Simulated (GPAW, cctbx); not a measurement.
# Sb: what bonding does to one electron reflection, worked out

Sb, R-3m (no. 166), a = 4.3882 Å, b = 4.3882 Å, c = 11.4130 Å, α = 90.00°, β = 90.00°, γ = 120.00°.

| atom | mult. | x | y | z |
| --- | --- | --- | --- | --- |
| Sb1 | 6 | 0 | 0 | 0.2316 |

The start was typed in with rough parameters and relaxed.

A DFT run (GPAW, PBE, 450 eV, 5×5×5 k-points, Fermi–Dirac width 0.05 eV) gives the static X-ray structure factor of 113 as 76.061 e for the conventional cell; superposed free atoms give 76.366 e. **Problem.** Find the Fourier component V of the crystal potential and the two-beam extinction distance at 300 kV in both cases, then the holographic phase shift per nanometre.

## Step 1: Geometry

The cell volume is Ω = 190.32 Å³ and d(113) = 1.9007 Å, so g = 1/d = 0.5261 Å⁻¹.

## Step 2: The nuclei

Electrons feel nuclei as well as electrons, so the nuclear charges are summed with the same phases.

Phase sums Σ exp(2πi h·x), turned so that the total is real and positive: Sb +2.043. Then F_Z = 51 × (+2.043) = 104.18 e. The electron term has the same sign for this reflection.

## Step 3: Mott–Bethe

Poisson's equation, term by term, gives V = (e/4πε₀)(F_Z − F)/(πΩg²), with e/4πε₀ = 14.3996 V Å.

The prefactor is 14.3996 × 1.9007²/(π × 190.32) = 0.08700 V per electron. Free atoms: (104.18 − 76.366) × 0.08700 = 2.420 V. Crystal: (104.18 − 76.061) × 0.08700 = 2.446 V. F changes by -0.40 % and V by +1.1 %: the same 0.30 e is measured against F_Z − F = 27.8 e in place of F = 76.4 e.

## Step 4: Extinction distance

In the two-beam case ξ = 1/(λU) with U = 2γm₀eV/h², that is ξ = 150.41 V Å²/(γλV).

At 300 kV, λ = 0.01969 Å and γ = 1.5871. Free atoms: ξ = 1990 Å. Crystal: ξ = 1968 Å. The thickness fringes go as sin²(πt/ξ), so the two patterns slip by a quarter of a period when t|1/ξ₁ − 1/ξ₀| = 1/4, at t ≈ 4535 nm, thicker than usual samples. Thermal motion, absorption and many-beam coupling, left out here, change a real pattern.

## Step 5: Phase shift

A slab run (normal [001], unrelaxed) gives a mean inner potential of 16.04 V; free atoms give 16.58 V. The phase shift is φ = C_E V₀ t, with C_E = (2π/λE)(E + m₀c²)/(E + 2m₀c²).

C_E = 6.526 × 10⁻³ rad/(V nm). The shift is 0.1047 rad/nm in the crystal and 0.1082 rad/nm for free atoms. A sample 50 nm thick gives φ = 5.23 rad; read with the free-atom value it would seem 48.4 nm thick.

## Step 6: Answer

V(113) is 2.45 V against 2.42 V, and ξ is 1968 against 1990 Å. The phase shift is 0.105 rad/nm, and free atoms would misjudge a thickness by -3 %. Limits: static atoms, two beams.

Wall times in the study that this comes from, which may hold more runs than are used here (Sb), on shared hosts:

| program | run | level | atoms | k-mesh | cutoff | hardware | wall time |
| --- | --- | --- | --- | --- | --- | --- | --- |
| GPAW | relaxation | PBE | 2 | 5×5×5 | 570 eV | 4 MPI ranks of Arm Neoverse V2 | 18 s |
| GPAW | SCF and density | PBE | 2 | 5×5×5 | 450 eV | 4 MPI ranks of Arm Neoverse V2 | 4.8 s |
| cctbx | structure factors | – | – | – | – | 1 thread of Arm Neoverse V2 | 0.21 s |
| GPAW | slab of the crystal | PBE | – | 4×2×1 | 450 eV | 4 MPI ranks of Arm Neoverse V2 | 80 s |

Each time is that of one step. Some steps read the files of earlier runs, which need not all be listed here.
